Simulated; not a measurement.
**ZrSe2 (1T monolayer): the gap up the ladder of methods**

What gap does each level of theory give for ZrSe2 (1T monolayer), and in what time?

Main program and level: unnamed code; density functionals, hybrids and G0W0, plane waves, PAW.

## (1) The structure

The cell holds 3 atoms: 1 Zr and 2 Se. Its edges and angles: a = 3.718 Å, b = 3.718 Å, c = 29.400 Å, α = 90.0°, β = 90.0°, γ = 120.0°. Vacuum lies along c.

The structure was relaxed with LDA. The runs that relaxed it are not among those shown. The default PAW set here is soft_2. Its files were made with PBE. The Coulomb interaction is cut off across the vacuum.

## (2) LDA on the 6×6×1 mesh

Levels along a band path and on the mesh show where this functional puts the band edges.

This step: DFT, LDA, plane waves, PAW.

Input file input.yaml:

```yaml
crystal:
  lattice:
    - [3.7181811672, 0.0, 0.0]
    - [-1.8590905836, 3.2200393467, 0.0]
    - [0.0, 0.0, 29.4]
  atoms:
    - { symbol: Zr, position: [0.0, 0.0, 0.5] }
    - { symbol: Se, position: [0.3333333333, 0.6666666667, 0.5531120777] }
    - { symbol: Se, position: [0.6666666667, 0.3333333333, 0.4468879223] }
  periodic: [true, true, false]
kpoints:
  mp_grid: { grid: [6, 6, 1] }
  band_path:
    path:
      - [0, 0, 0]
      - [0.5, 0, 0]
      - [0.3333333333333, 0.3333333333333, 0]
      - [0, 0, 0]
    npoints: 10
hamiltonian:
  xc: lda
scf:
  occupations: { method: fermi_dirac, width: 0.02 }
  n_extra_bands: 5
output:
  eigenvalues: true
  forces: true
  stress: true
  write_density: true
  write_potential: true
  elf: true
  volumetric_format: npy
```

On the command line:

```
> dft run input.yaml --threads 4 --pin off --max-ram 17510MiB --backend cpu --events-out ev --progress --plain --runs-dir out
```

Numbers of over 12 decimals in the logs are rounded to 6 here.

The program printed:

```text
scf.n_extra_bands = 5 over 22 filled bands (N_el = 44.0): the run solves 27 bands
Engine: dft, aarch64-unknown-linux-gnu
Pseudopotentials: kind: paw
Pseudopotential: Zr, paw, valence charge 12, recommended cutoff 420 eV (normal), Zr.paw
Pseudopotential: Se, paw, valence charge 16, recommended cutoff 420 eV (normal), Se.paw
Functional definition: SPW92
  exchange = slater_x
  correlation = pw_c
Crystal: 3 atoms, lattice volume = 351.997 Å³
Basis set: ecut = 420 eV, 6879 PW (Γ)
Bands: 27, of which v1, the nominal top of the filled ones, is band 22 counted from 1 (21 counted from 0)
Symmetry: 12 space group operations
Space group: P-3m1 (ITA 164), of the structure as read, at distance tolerance 7.1e-5 Å
k-points: 7 of 36
Non-local potential: Zr, projectors of the file, l = 0: 3, l = 1: 2, l = 2: 2, l = 3: 2
Non-local potential: Se, projectors of the file, l = 0: 2, l = 1: 2, l = 2: 3, l = 3: 1
PAW form: soft (Blöchl's): semilocal exchange-correlation on the pseudo side does not see the compensation charge
PAW frozen core: Zr, regenerated for the run's functional, and the local potential with it (the file was generated under x = pbe(κ = 0.804, μ = 0.219515), c = pbe(β = 0.066725))
PAW frozen core: Se, regenerated for the run's functional, and the local potential with it (the file was generated under x = pbe(κ = 0.804, μ = 0.219515), c = pbe(β = 0.066725))
PAW one-centre angular grid: Zr, 590 points (default); XC on 64 Gauss nodes
PAW one-centre angular grid: Se, 590 points (default); XC on 64 Gauss nodes
Initial density: superposition of atomic densities (neutral atoms: chi_scale 0, normalization atom), corrected by the library's trained network
Initial wavefunctions: pseudopotential atomic-orbital guess
Functional: x = slater, c = lda
SCF iter   1: F=—  HF=-14847.832256 eV  |F-HF|=—  |Δ(HF+E_count)|=         —  Δρ=2.12e-3  dr2=5.71e-3  ethr=1.77e-3  ⟨swp⟩=12.1  Hψ=1101  notcnv=0
preconditioner: auto → Resta (q_TF=auto, 1.929 Å⁻¹)  ε∞=2.0  [insulator: Δε(μ)=0.300 eV  Ē_g=7.989 eV  σ=0.020 eV  W_gap=1.00  n_scr=18 (ndim 8)  ℏωp=7.9 eV  f_vac=0.770  D(μ)=0.01/eV (n_scr^D=0)  ε∞_Penn≈2.0  vacuum switching on, ρ_ref=4.6e-3 e/Å³]
SCF iter   2: F=—  HF=-14847.827295 eV  |F-HF|=—  |Δ(HF+E_count)|=   4.96e-3  Δρ=1.08e-3  dr2=1.53e-3  ethr=1.30e-5  ⟨swp⟩=3.7  Hψ=542  notcnv=0  defer=5
SCF iter   3: F=—  HF=-14847.827800 eV  |F-HF|=—  |Δ(HF+E_count)|=   5.05e-4  Δρ=3.42e-4  dr2=1.34e-3  ethr=3.48e-6  ⟨swp⟩=3.3  Hψ=335  notcnv=0  defer=5
SCF iter   4: F=—  HF=-14847.827587 eV  |F-HF|=—  |Δ(HF+E_count)|=   2.12e-4  Δρ=7.82e-5  dr2=2.27e-5  ethr=3.05e-6  ⟨swp⟩=2.7  Hψ=286  notcnv=0  defer=5
SCF iter   5: F=—  HF=-14847.827579 eV  |F-HF|=—  |Δ(HF+E_count)|=   8.82e-6  Δρ=2.25e-5  dr2=1.65e-6  ethr=5.16e-8  ⟨swp⟩=3.3  Hψ=368  notcnv=0  defer=5
SCF iter   6: F=—  HF=-14847.827580 eV  |F-HF|=—  |Δ(HF+E_count)|=   1.48e-6  Δρ=7.45e-6  dr2=2.69e-7  ethr=3.74e-9  ⟨swp⟩=3.0  Hψ=393  notcnv=0  defer=5
SCF iter   7: F=-14847.827580 eV  HF=-14847.827580 eV  |F-HF|=1.40e-7  |Δ(HF+E_count)|=   5.52e-8  Δρ=3.17e-6  dr2=3.06e-8  ethr=2.27e-10  ⟨swp⟩=20.1  Hψ=1856  notcnv=0
SCF 1 converged in 7 iterations: F = -14847.827580 eV  dr2 = 3.06e-8
[...]
NSCF: frozen V_eff on 31 k-points
WARN: The output density's exchange-correlation potential varies sharply where the density is thin. Do not read a vacuum level from v_tot or v_xc, or from such a field of the output density. On a cell that repeats whose density bears no net charge and no dipole along the vacuum's axis use v_es (v_loc + v_h of the components); under efield.dipole_correction with no amplitude use v_es + v_field, which holds any externa [...]
SCF converged after 7 iterations
Free energy (F): -14847.827580 eV
Harris-Foulkes:  -14847.827580 eV  (|F-HF|=1.40e-7)
Internal energy: -14847.827551 eV  (E = F + TS)
E sigma→0 (E₀):  -14847.827565 eV
Entropy (-TS):   -0.000030 eV (-0.010 meV/atom)
Fermi energy:    -5.537419 eV
--- Per-component energies (eV) ---
  E_band       = -1534.431128
  E_kinetic    = 573.972903
  E_local      = -89234.670275  (includes V_loc(G=0)·N_el)
  E_nonlocal   = -1096.941116
  E_hartree    = 44133.392898
  E_xc         = -369.146339
  E_vxc        = -389.468504  (∫ρ·V_xc dr)
  E_paw        = -6501.641108  (= ΣΔE_a)
  E_vpaw       = 345.871142  (= ΣTr[D̂ρ^β])
  E_aug_tail   = -0.001186  (compensation charges beyond the density's cutoff)
  E_ewald      = 37642.401547
  E_core_change = 4.805125  (= ΣΔE_core)
  E_smearing   = -0.000030  (= −TS)
  E_closure    = 0.000000  (closes the sum)
  Σ components = -14847.827580   (vs F -14847.827580, Δ=0.00e0)
--- Forces (eV/Å), atoms counted from 1 ---
  atom   1  Zr    -0.00000000    -0.00000000     0.00000000
  atom   2  Se     0.00000000     0.00000000     0.00520530
  atom   3  Se    -0.00000000    -0.00000000    -0.00520530
  max |Σ_I F_I| component: 1.05e-30 eV/Å
--- 2D stress c σ (N/m, compression-positive) ---
        0.028125       0.000000       0.000000
        0.000000       0.028125       0.000000
        0.000000       0.000000       0.000000
  P = ½ c Tr σ = 0.0281 N/m
--- Band table (eV; the first three rows and the last of 7) ---
  k-point 0: bands = [... 18 lower, -8.3528, -6.9953, -5.6800, -5.6800, -4.6805, -4.6805, -4.0821, -1.1810, ... 1 higher]
  k-point 1: bands = [... 18 lower, -8.2249, -7.4274, -6.4983, -6.4255, -4.7278, -3.8510, -3.5614, -2.0403, ... 1 higher]
  k-point 2: bands = [... 18 lower, -8.5908, -8.1906, -6.9450, -6.8229, -5.2015, -3.2406, -2.9847, -1.3319, ... 1 higher]
  k-point 6: bands = [... 18 lower, -9.3423, -7.9467, -7.9467, -7.8032, -3.8801, -3.2685, -3.2685, -1.1541, ... 1 higher]
```

It took 3.6 s on 4 threads of Arm Neoverse V1, shared host; peak memory 0.63 GiB.

Reading the cycles: dr2 is the Hartree energy of the density residual (eV), the measure of convergence; HF is the Harris–Foulkes estimate of the energy, which meets the free energy F at convergence.

This step gave:

```yaml
filled_bands: 22
gap: 0.2934 eV
valence_top_at: Γ
conduction_bottom_at: M
least_direct_gap: 0.9996 eV
cell_height: 29.4 Å
thickness_between_outer_atoms: 3.123 Å
ionisation_potential_top_face: 5.680 eV
electron_affinity_top_face: 5.387 eV
```

Over mesh and path the gap is 0.293 eV, from k = Γ to k = (0.500, 0.000, 0.000). The least direct gap found is 1.000 eV, at k = Γ. The program's warnings for this run: xc potential rough in thin density.

## (3) LDA+SOC on the 6×6×1 mesh

This run has two-component orbitals with spin-orbit coupling.

This step: DFT, LDA with spin-orbit coupling, plane waves, PAW.

input.yaml, the sections that differ from step 2:

```yaml
kpoints:
  mp_grid: { grid: [6, 6, 1] }
  band_path:
    path: [[0.0, 0.0, 0.0], [0.5, 0.0, 0.0], [0.3333333333, 0.3333333333, 0.0]]
    npoints: 1
scf:
  occupations: { method: fermi_dirac, width: 0.02 }
  n_extra_bands: 10
magnetization:
  noncollinear: true
  spin_orbit: true
output:
  eigenvalues: true
  forces: true
  stress: true
# crystal, hamiltonian: as in step 2
```

The program printed:

```text
[...]
non-collinear run that drives no moment, with spin-orbit: no starting moment large enough to seed its density (crystal.atoms[].spin), no starting occupations that ask for one, no magnetisation constraint and no magnetic field, so the semilocal B_xc is pinned to zero
Crystal: 3 atoms, lattice volume = 351.997 Å³
Basis set: ecut = 420 eV, 6879 PW (Γ)
Bands: 54, of which v1, the nominal top of the filled ones, is band 44 counted from 1 (43 counted from 0)
Symmetry: 12 space group operations + 12 with time reversal
[...]
k-points: 7 of 36
Projection manifold: j_resolved (fully-relativistic pseudo-atomic orbitals)
[...]
Fermi energy:    -5.459255 eV
[...]
--- Forces (eV/Å), atoms counted from 1 ---
  atom   1  Zr     0.00000000    -0.00000000     0.00000000
  atom   2  Se     0.00000000     0.00000000     0.01176047
  atom   3  Se    -0.00000000    -0.00000000    -0.01176047
  max |Σ_I F_I| component: 9.25e-18 eV/Å
--- 2D stress c σ (N/m, compression-positive) ---
        0.010579      -0.000000       0.000000
       -0.000000       0.010579       0.000000
        0.000000       0.000000       0.000000
  P = ½ c Tr σ = 0.0106 N/m
--- Band table (eV; the first three rows and the last of 7) ---
  k-point 0: bands = [... 40 lower, -5.8179, -5.8179, -5.5138, -5.5138, -4.6819, -4.6819, -4.6720, -4.6720, ... 6 higher]
  k-point 1: bands = [... 40 lower, -6.5663, -6.5663, -6.3377, -6.3377, -4.7233, -4.7233, -3.8501, -3.8501, ... 6 higher]
  k-point 2: bands = [... 40 lower, -7.0206, -7.0206, -6.7457, -6.7457, -5.1964, -5.1964, -3.2405, -3.2405, ... 6 higher]
  k-point 6: bands = [... 40 lower, -7.9410, -7.9410, -7.7720, -7.7720, -3.8763, -3.8763, -3.3102, -3.3102, ... 6 higher]
[key lines of the parts left out:]
SCF converged after 9 iterations
Magnetization: |M| = 0.0000 μB,  M = (+0.0000, +0.0000, +0.0000) μB
Free energy (F): -14848.960577 eV
```

The job ended after 12 s (4 threads; peak memory 1.4 GiB).

This step gave:

```
gap                             : 0.1319 eV
valence top at                  : Γ
conduction bottom at            : M
least direct gap                : 0.8319 eV
cell height                     : 29.4 Å
thickness between outer atoms   : 3.123 Å
ionisation potential (top face) : 5.514 eV
electron affinity (top face)    : 5.382 eV
```

Over mesh and listed points the gap is 0.132 eV, from k = Γ to k = (0.500, 0.000, 0.000). The least direct gap found is 0.832 eV, at k = Γ. LDA+SOC against LDA: 0.132 − 0.293 = −0.161 eV, with the same mesh, set of files (read in its fully relativistic form for the spin-orbit run) and cutoff, and both edges at the same k points. The spin-orbit run sees mesh and listed points alone, so its gap is an upper bound: the coupling can move an edge off these points, and the change over the zone, its sign included where it is small, is not known.

## (4) HSE06 on the 6×6×1 mesh

HSE06 mixes in a quarter of exact exchange at short range.

This step: DFT, HSE06, plane waves, PAW.

input.yaml, the sections that differ from step 3:

```yaml
hamiltonian:
  xc: hse06
scf:
  occupations: { method: fixed }
  n_extra_bands: 5
output:
  eigenvalues: true
# crystal, kpoints: as in step 3
# magnetization: removed
```

The program printed:

```text
[...]
davidson cushion auto → on  (no smearing: the cushion is to keep the highest requested band from converging to the state above it; pin scf.eigensolver.cushion to override)
Crystal: 3 atoms, lattice volume = 351.997 Å³
Basis set: ecut = 420 eV, 6879 PW (Γ)
Bands: 27, of which v1, the nominal top of the filled ones, is band 22 counted from 1 (21 counted from 0)
Symmetry: 12 space group operations
[...]
k-points: 7 of 36
[...]
k-point 0: bands = [... 18 lower, -8.9900, -7.4023, -6.0085, -6.0085, -4.1782, -4.1782, -3.4775, -0.6776, ... 1 higher]
  k-point 1: bands = [... 18 lower, -8.8608, -7.8418, -6.9009, -6.7557, -4.2409, -3.3076, -2.9527, -1.5095, ... 1 higher]
  k-point 2: bands = [... 18 lower, -9.2007, -8.8207, -7.4055, -7.2698, -4.7672, -2.5658, -2.2803, -0.7475, ... 1 higher]
  k-point 6: bands = [... 18 lower, -10.0438, -8.5318, -8.5318, -8.4016, -3.2483, -2.6094, -2.6094, -0.5830, ... 1 higher]
  the weakly bound empty levels are not read free of the cell's end (exact_exchange)
[key lines of the parts left out:]
Free energy (F): -15131.613956 eV
Fermi energy:    -6.008490 eV
```

Run time: 69 s. Hardware: 4 threads; peak memory 5 GiB; 4.2 min of CPU time.

Numbers from this step:

```
gap                             : 1.023 eV
valence top at                  : Γ
conduction bottom at            : M
least direct gap                : 1.830 eV
ionisation potential (top face) : 6.008 eV
electron affinity (top face)    : 4.985 eV
exact-exchange fraction         : 0.25
```

Over mesh and listed points the gap is 1.023 eV, from k = Γ to k = (0.500, 0.000, 0.000). The least direct gap found is 1.830 eV, at k = Γ. HSE06 against LDA: 1.023 − 0.293 = +0.730 eV. The runs also differ in occupations, so how much of this comes from the functional alone is not known.

## (5) G0W0@LDA, 6×6×1 mesh, 418 empty bands, screening to 65 eV

G0W0 replaces the xc potential by a self-energy built once from the orbitals of the start. Levels are corrected in the window of bands that the input names, at points of the mesh.

This step: G0W0 on LDA, plane waves, PAW.

input.yaml, as its differences from that of step 4:

```diff
@@ -12,11 +12,12 @@
   mp_grid: { grid: [6, 6, 1] }
-  band_path:
-    path: [[0.0, 0.0, 0.0], [0.5, 0.0, 0.0], [0.3333333333, 0.3333333333, 0.0]]
-    npoints: 1
 hamiltonian:
-  xc: hse06
+  xc: lda
 scf:
   occupations: { method: fixed }
-  n_extra_bands: 5
-output:
-  eigenvalues: true
+  convergence: { dr2_threshold: 1.0e-10 }
+gw:
+  n_empty_bands: 418
+  ecut_chi: 65.0
+  qp_bands: [v2, c2]
+  qp_kpoints: band_edges
+  screening: { model: contour_deformation }
```

The program printed:

```text
[...]
Crystal: 3 atoms, lattice volume = 351.997 Å³
Basis set: ecut = 420 eV, 6879 PW (Γ)
Bands: 27, of which v1, the nominal top of the filled ones, is band 22 counted from 1 (21 counted from 0)
Symmetry: 12 space group operations
[...]
k-points: 7 of 36
[...]
1    24     -3.8513   -11.2758    -4.8514   -16.8491  0.6584    -3.0676    -3.1295  root
[...]
5    21     -7.8859   -17.1877     2.1670   -14.8853  0.6488    -8.0224    -8.0213  root
     5    22     -7.2658   -17.2840     2.1912   -14.9056  0.6555    -7.4563    -7.4530  root
     5    23     -4.4895   -10.5365    -4.4632   -15.6687  0.6686    -3.7712    -3.8204  root
     5    24     -3.3405   -10.5573    -5.4352   -16.7438  0.6503    -2.5211    -2.5892  root
[key lines of the parts left out:]
SCF converged after 10 iterations
Free energy (F): -14847.827577 eV
Fermi energy:    -5.680287 eV
```

It took 2.3 min on 4 threads; peak memory 2.6 GiB.

This step gave:

```
bands summed                                    : 440
plane waves in the screening matrix             : 465
G0W0 gap over the corrected points              : 1.020 eV
k of the valence top                            : 0, 0, 0
k of the conduction bottom                      : 0, -0.5, 0
starting gap on the mesh                        : 0.2933 eV
Z at the valence top                            : 0.6881
Z at the conduction bottom                      : 0.6813
least direct G0W0 gap over the corrected points : 1.831 eV
```

Over 6 of 7 irreducible mesh points the G0W0 gap is 1.020 eV, from k = Γ to k = (0.000, -0.500, 0.000). The LDA gap of this run on the mesh is 0.293 eV. The two states that bound the G0W0 gap lie that far apart at the start, so the correction of the gap is 1.020 − 0.293 = +0.727 eV.

[end of part 1 of 2]

[Paths, hosts, dates, memory and timing lines, banners, echoed tables and standing remarks are left out of the program output.]

[Logs are printed without paths, hosts, clocks, repeated set-up lines and the standing remarks that a program may print on its own settings, such as how far it seeks lower states.]

[Runs of the session that timed out or met a known fault of the program may be left out.]

[Cells called generated may have been cut or substituted from an entry of the Crystallography Open Database or the Materials Project.]

[Hosts, paths, dates, database ids (printed as entryN), source tags and the programs' standing remarks are cut or masked in the printed files.]
